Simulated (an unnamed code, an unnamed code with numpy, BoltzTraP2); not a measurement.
**Ba2SeS (invented, alpha-NaFeO2 type): deformation potentials from strained cells**

Wanted: volume and shear deformation potentials of Ba2SeS (invented, alpha-NaFeO2 type), with elastic constants from the same runs. The cell was relaxed beforehand at this level; its volume lies 1.0 % over that of the starting entry.

Calculated with the unnamed code; DFT PBE, scalar-relativistic, plane waves, PAW.

Report form: the programs' logs are mostly left out.

**1. Set-up**

It takes space group R-3m (No. 166, trigonal). The conventional cell has a = 4.625 Å, b = 4.625 Å, c = 22.664 Å, α = 90.00°, β = 90.00°, γ = 120.00°. S has 6 Ba at 3.23 Å nearest. Nearest to Se lie 6 Ba at 3.31 Å. Nearest to Ba lie 3 S at 3.23 Å and 3 Se at 3.31 Å. Farther neighbours and most contacts between anions are not listed.

**2. Tight relaxation**

The runs that follow take small differences, which need a base closer to rest than an ordinary relaxation gives.

Contents of input.yaml:

```yaml
crystal:
  lattice:
    - [2.3125344779, 1.3351422361, 7.5546041645]
    - [-2.3125344779, 1.3351422361, 7.5546041645]
    - [0.0, -2.6702849739, 7.5546040758]
  atoms:
    - { symbol: S, position: [1.0, 0.0, 0.0] }
    - { symbol: Se, position: [0.5, 0.5, 0.5] }
    - { symbol: Ba, position: [0.2527681203, 0.2527681203, 0.2527681203] }
    - { symbol: Ba, position: [0.7472318797, 0.7472318797, 0.7472318797] }
kpoints:
  mp_grid: { grid: [9, 9, 9] }
hamiltonian:
  xc: pbe
scf:
  occupations: { method: fixed }
output:
  forces: true
  stress: true
  eigenvalues: true
relax:
  adjacent_minimum: "off"
  f_tol: 0.001
  max_steps: 60
  cell: { stress_tol: 0.01 }
```

Started as:

```console
> dft run input.yaml --threads 2 --pin off --max-ram 5120MiB --backend cpu --events-out ev --progress --plain --runs-dir out
```

Elapsed: 17 s, on 2 threads of AMD EPYC 9R45, shared host; peak memory 0.66 GiB.

Little changed from the start: no atom moved by 0.005 Å and no cell edge by 0.1 %.

Numbers from this step:

```
free energy                         : -18278.6317 eV
pressure                            : -5.86e-4 GPa
energy per atom                     : -4569.6579 eV
volume per atom                     : 35.00 Å³
VBM k                               : 0, 0, 0
CBM k                               : 0.1111, -0.4444, -0.4444
gap on the ground-state mesh        : 2.113 eV
direct gap on the ground-state mesh : 2.293 eV
```

**3. Effective masses**

The curvature is taken from levels at small steps around each extremum, in 13 directions and at two step lengths.

Contents of input.yaml:

```yaml
crystal:
  lattice:
    - [2.3119980054, 1.3348325034, 7.5597139879]
    - [-2.3119980054, 1.3348325034, 7.5597139879]
    - [0.0, -2.669665509, 7.5597138992]
  atoms:
    - { symbol: S, position: [1.0, 0.0, 0.0] }
    - { symbol: Se, position: [0.5, 0.5, 0.5] }
    - { symbol: Ba, position: [0.252753963, 0.252753963, 0.252753963] }
    - { symbol: Ba, position: [0.747246037, 0.747246037, 0.747246037] }
kpoints:
  mp_grid: { grid: [9, 9, 9] }
hamiltonian:
  xc: pbe
scf:
  occupations: { method: gaussian, width: 0.01 }
  n_extra_bands: 10
output:
  eigenvalues: true
  eigenstates:
    kpoints:
      - [0.0, -0.5, -0.5]
      - [0.002943727, -0.502943727, -0.5]
      - [0.001699562, -0.498300438, -0.503399124]
      - [0.009625327, -0.490374673, -0.490374673]
      - [0.003283301, -0.500879758, -0.502403543]
      - [0.000879758, -0.503283301, -0.497596457]
      - [0.008887663, -0.495275396, -0.493193866]
      - [-0.004724604, -0.508887663, -0.506806134]
      [... 151 more points cut here ...]
checkpoint:
  read: start.run
  write: ck
  compress: false
  write_wavefunctions: false
  write_every: 100000
```

Run time: 7.6 s. Hardware: 2 threads; peak memory 0.66 GiB.

Numbers from this step:

```
free energy                     : -18278.6318 eV
gap                             : 2.080 eV
least direct gap at the extrema : 2.257 eV
```

Principal masses from central differences at 0.008 and 0.03 1/Å; none where several bands meet, where no mass tensor could be fitted or where the gap at the point is too small for a parabola. Band extrema:

```tsv
band	point	k1	k2	k3	valleys in the zone	degeneracy	E - E_VBM (eV)	direct gap there (eV)	m1 (m_e)	m2 (m_e)	m3 (m_e)	DOS mass of one valley (m_e)	conductivity mass (m_e)	non-parabolicity (1/eV)
conduction	F	0	-0.5	-0.5	3	1	2.08	2.257	0.325	0.329	1.31	0.52	0.436	-
valence	Γ	0	0	0	1	2	0	3.246	-	-	-	-	-	-
valence	F	0	-0.5	-0.5	3	1	-0.1771	2.257	0.365	0.836	14.3	1.63	0.748	-
```

The refined gap is 2.080 eV, 33 meV under the value on the ground-state mesh, which misses an extremum. Spin–orbit coupling is left out, and with these heavy atoms it can move the edges and change the masses.

**4. Strained cell: uniform, +0.5 %**

Uniform scaling of the cell gives the volume potentials and the stiffness against it.

The cell differs from the one that the last finished run ended in (a 8.017 → 8.057 Å, b 8.017 → 8.057 Å, c 8.017 → 8.057 Å).

Contents of input.yaml:

```yaml
crystal:
  lattice:
    - [2.3235579954, 1.3415066659, 7.5975125578]
    - [-2.3235579954, 1.3415066659, 7.5975125578]
    - [0.0, -2.6830138365, 7.5975124687]
  atoms:
    - { symbol: S, position: [1.0, 0.0, 0.0] }
    - { symbol: Se, position: [0.5, 0.5, 0.5] }
    - { symbol: Ba, position: [0.252753963, 0.252753963, 0.252753963] }
    - { symbol: Ba, position: [0.747246037, 0.747246037, 0.747246037] }
kpoints:
  mp_grid: { grid: [6, 6, 6] }
hamiltonian:
  xc: pbe
scf:
  occupations: { method: gaussian, width: 0.01 }
  n_extra_bands: 8
output:
  forces: true
  stress: true
  eigenvalues: true
  eigenstates:
    kpoints: [[0.0, 0.5, 0.5], [0.5, 0.0, 0.5], [0.5, 0.5, 0.0], [0.0, 0.0, 0.0]]
  write_potential: true
  volumetric_format: npy
relax:
  adjacent_minimum: "off"
  f_tol: 0.002
  max_steps: 30
```

Elapsed: 4.9 s, on 2 threads; peak memory 0.55 GiB; 9.3 s of CPU time.

No atom moved by 0.005 Å in the relaxation.

From the run's Fermi level; bands 1 to 21 are filled. Levels at the listed points:

```tsv
k1	k2	k3	band 19 (eV)	band 20 (eV)	band 21 (eV)	band 22 (eV)	band 23 (eV)	band 24 (eV)
0	0.5	0.5	-1.703	-1.266	-1.234	1.051	4.059	4.28
0.5	0	0.5	-1.703	-1.266	-1.234	1.051	4.059	4.28
0.5	0.5	0	-1.703	-1.266	-1.234	1.051	4.059	4.28
0	0	0	-1.098	-1.051	-1.051	2.127	2.68	2.68
```

The pressure is -0.56 GPa.

**5. Strained cell: uniform, -0.5 %**

The same strain reversed: the difference of the two runs gives the linear term.

The cell differs from the one that the last finished run ended in (a 8.057 → 7.977 Å, b 8.057 → 7.977 Å, c 8.057 → 7.977 Å).

input.yaml: that of step 4 with these lines changed.

```diff
@@ -2,5 +2,5 @@
   lattice:
-    - [2.3235579954, 1.3415066659, 7.5975125578]
-    - [-2.3235579954, 1.3415066659, 7.5975125578]
-    - [0.0, -2.6830138365, 7.5975124687]
+    - [2.3004380154, 1.3281583409, 7.5219154179]
+    - [-2.3004380154, 1.3281583409, 7.5219154179]
+    - [0.0, -2.6563171814, 7.5219153297]
   atoms:
```

Elapsed: 5 s, on 2 threads; peak memory 0.54 GiB; 9.4 s of CPU time.

Hardly anything moved in the relaxation; the energy changed by under 0.2 meV an atom.

From the run's Fermi level; bands 1 to 21 are filled. Levels at the listed points:

```tsv
k1	k2	k3	band 19 (eV)	band 20 (eV)	band 21 (eV)	band 22 (eV)	band 23 (eV)	band 24 (eV)
0	0.5	0.5	-1.655	-1.232	-1.199	1.029	4.154	4.404
0.5	0	0.5	-1.655	-1.232	-1.199	1.029	4.154	4.404
0.5	0.5	0	-1.655	-1.232	-1.199	1.029	4.154	4.404
0	0	0	-1.078	-1.029	-1.029	2.287	2.711	2.711
```

The pressure is 0.60 GPa.

**6. Strained cell: along x, +0.5 %**

A stretch along x gives the potentials and stresses for that axis.

The cell differs from the one that the last finished run ended in (a 7.977 → 8.021 Å, b 7.977 → 8.021 Å, c 7.977 → 8.017 Å).

input.yaml: that of step 5 with these lines changed.

```diff
@@ -2,5 +2,5 @@
   lattice:
-    - [2.3004380154, 1.3281583409, 7.5219154179]
-    - [-2.3004380154, 1.3281583409, 7.5219154179]
-    - [0.0, -2.6563171814, 7.5219153297]
+    - [2.3235579954, 1.3348325034, 7.5597139879]
+    - [-2.3235579954, 1.3348325034, 7.5597139879]
+    - [0.0, -2.669665509, 7.5597138992]
   atoms:
```

The job ended after 6.6 s (2 threads; peak memory 0.62 GiB; 13 s of CPU time).

No atom moved by 0.005 Å in the relaxation.

From the run's Fermi level; bands 1 to 21 are filled. Levels at the listed points:

```tsv
k1	k2	k3	band 19 (eV)	band 20 (eV)	band 21 (eV)	band 22 (eV)	band 23 (eV)	band 24 (eV)
0	0.5	0.5	-1.693	-1.255	-1.222	1.043	4.089	4.314
0.5	0	0.5	-1.693	-1.255	-1.222	1.043	4.089	4.314
0.5	0.5	0	-1.682	-1.252	-1.236	1.041	4.089	4.324
0	0	0	-1.089	-1.055	-1.041	2.178	2.665	2.701
```

**7. Strained cell: along x, -0.5 %**

The cell differs from the one that the last finished run ended in (γ 33.7 → 33.4°; other edges change by under 0.2 %).

input.yaml: that of step 6 with these lines changed.

```diff
@@ -2,4 +2,4 @@
   lattice:
-    - [2.3235579954, 1.3348325034, 7.5597139879]
-    - [-2.3235579954, 1.3348325034, 7.5597139879]
+    - [2.3004380154, 1.3348325034, 7.5597139879]
+    - [-2.3004380154, 1.3348325034, 7.5597139879]
     - [0.0, -2.669665509, 7.5597138992]
```

It took 6.5 s on 2 threads; peak memory 0.62 GiB.

No atom moved by 0.005 Å in the relaxation.

From the run's Fermi level; bands 1 to 21 are filled. Levels at the listed points:

```tsv
k1	k2	k3	band 19 (eV)	band 20 (eV)	band 21 (eV)	band 22 (eV)	band 23 (eV)	band 24 (eV)
0	0.5	0.5	-1.673	-1.25	-1.217	1.031	4.118	4.361
0.5	0	0.5	-1.673	-1.25	-1.217	1.031	4.118	4.361
0.5	0.5	0	-1.685	-1.252	-1.204	1.032	4.117	4.352
0	0	0	-1.093	-1.045	-1.031	2.227	2.683	2.688
```

**8. Strained cell: along z, +0.5 %**

A stretch along z gives the potentials and stresses for that axis.

The cell differs from the one that the last finished run ended in (a 8.014 → 8.053 Å, b 8.014 → 8.053 Å, c 8.017 → 8.053 Å).

input.yaml: that of step 7 with these lines changed.

```diff
@@ -2,5 +2,5 @@
   lattice:
-    - [2.3004380154, 1.3348325034, 7.5597139879]
-    - [-2.3004380154, 1.3348325034, 7.5597139879]
-    - [0.0, -2.669665509, 7.5597138992]
+    - [2.3119980054, 1.3348325034, 7.5975125578]
+    - [-2.3119980054, 1.3348325034, 7.5975125578]
+    - [0.0, -2.669665509, 7.5975124687]
   atoms:
```

The job ended after 4.8 s (2 threads; peak memory 0.54 GiB; 9.2 s of CPU time).

From the run's Fermi level; bands 1 to 21 are filled. Levels at the listed points:

```tsv
k1	k2	k3	band 19 (eV)	band 20 (eV)	band 21 (eV)	band 22 (eV)	band 23 (eV)	band 24 (eV)
0	0.5	0.5	-1.691	-1.262	-1.22	1.041	4.088	4.319
0.5	0	0.5	-1.691	-1.262	-1.22	1.041	4.088	4.319
0.5	0.5	0	-1.691	-1.262	-1.22	1.041	4.088	4.319
0	0	0	-1.103	-1.041	-1.041	2.175	2.667	2.701
```

**9. Strained cell: along z, -0.5 %**

The opposite sign, so that central differences cancel the even orders.

The cell differs from the one that the last finished run ended in (a 8.053 → 7.982 Å, b 8.053 → 7.982 Å, c 8.053 → 7.982 Å, α 33.4 → 33.7°, β 33.4 → 33.7°, γ 33.4 → 33.7°).

input.yaml: that of step 8 with these lines changed.

```diff
@@ -2,5 +2,5 @@
   lattice:
-    - [2.3119980054, 1.3348325034, 7.5975125578]
-    - [-2.3119980054, 1.3348325034, 7.5975125578]
-    - [0.0, -2.669665509, 7.5975124687]
+    - [2.3119980054, 1.3348325034, 7.5219154179]
+    - [-2.3119980054, 1.3348325034, 7.5219154179]
+    - [0.0, -2.669665509, 7.5219153297]
   atoms:
```

Run time: 5.1 s. Hardware: 2 threads; peak memory 0.55 GiB; 9.7 s of CPU time.

From the run's Fermi level; bands 1 to 21 are filled. Levels at the listed points:

```tsv
k1	k2	k3	band 19 (eV)	band 20 (eV)	band 21 (eV)	band 22 (eV)	band 23 (eV)	band 24 (eV)
0	0.5	0.5	-1.669	-1.236	-1.214	1.039	4.124	4.361
0.5	0	0.5	-1.669	-1.236	-1.214	1.039	4.124	4.361
0.5	0.5	0	-1.669	-1.236	-1.214	1.039	4.124	4.361
0	0	0	-1.074	-1.039	-1.039	2.235	2.69	2.69
```

**10. Deformation potentials**

Levels of different cells share no zero. Differences between bands need none; single edges are taken against a deep semicore band.

This step: DFT PBE, scalar-relativistic, plane waves, PAW (unnamed code with numpy post-processing).

This step gave:

| Quantity | Value |
| --- | --- |
| modulus for uniform scaling (Voigt) | 38.7 GPa |
| conduction volume potential | 1.615 eV, from the deepest semicore band |
| valence volume potential | 0.138 eV, from the deepest semicore band |
| longitudinal constants | 67.1, 67.1, 61.5 GPa, along x, y and z of the run's Cartesian frame, ions relaxed |
| bulk modulus | 38.7 GPa |
| volume deformation potential of the gap | 1.477 eV, dE_gap/dlnV |
| pressure coefficient of the gap | -38.2 meV/GPa |

Central differences at +-0.005; hydro per unit volume strain; mean over a degenerate set; potential at the nuclei: smooth potential under a Gaussian of 0.2 Å, mean over atoms; neither reference gives absolute potentials; axial rows are left out, since a level close to the edge can cross it under strain. Deformation, by row:

```tsv
strain	band	point	kx (Å⁻¹)	ky (Å⁻¹)	kz (Å⁻¹)	dE/d(strain), from the electrostatic potential at the nuclei (eV)	the same from the deepest semicore band (eV)	lowest branch less the mean (eV)	highest branch less the mean (eV)
hydro	conduction	F	0.679	0.392	-0.277	-	1.615	-	-
hydro	valence	Γ	0	0	0	-	0.138	0	0
```

One per cent more volume, by uniform scaling, moves the gap of 2.08 eV by +15 meV.

**11. Summary of results**

```
modulus for uniform scaling (Voigt)     : 38.7 GPa
conduction volume potential             : 1.615 eV, from the deepest semicore band
valence volume potential                : 0.138 eV, from the deepest semicore band
longitudinal constants                  : 67.1, 67.1, 61.5 GPa, along x, y and z of the run's Cartesian frame, ions relaxed
bulk modulus                            : 38.7 GPa
volume deformation potential of the gap : 1.477 eV, dE_gap/dlnV
pressure coefficient of the gap         : -38.2 meV/GPa
```

In words: The gap changes by 1.48 eV per unit of uniform volume strain, and by -38 meV per GPa of hydrostatic pressure. Uniform shrinking of the cell narrows the gap. Differences between bands need no reference. Shifts of a single edge depend on the reference, and the one used here is not absolute. Spin–orbit coupling is left out, which can shift and split bands of the heavier elements. The structure was built on a prototype and is not known to exist; its stability against other structures was not tested.

[Launcher and loader lines and one remark on files are left out of these logs.]

[Logs are printed without paths, hosts, clocks, repeated set-up lines and the standing remarks that a program may print on its own settings, such as how far it seeks lower states.]

[Hosts, paths, dates, database ids (printed as entryN), source tags and the programs' standing remarks are cut or masked in the printed files.]
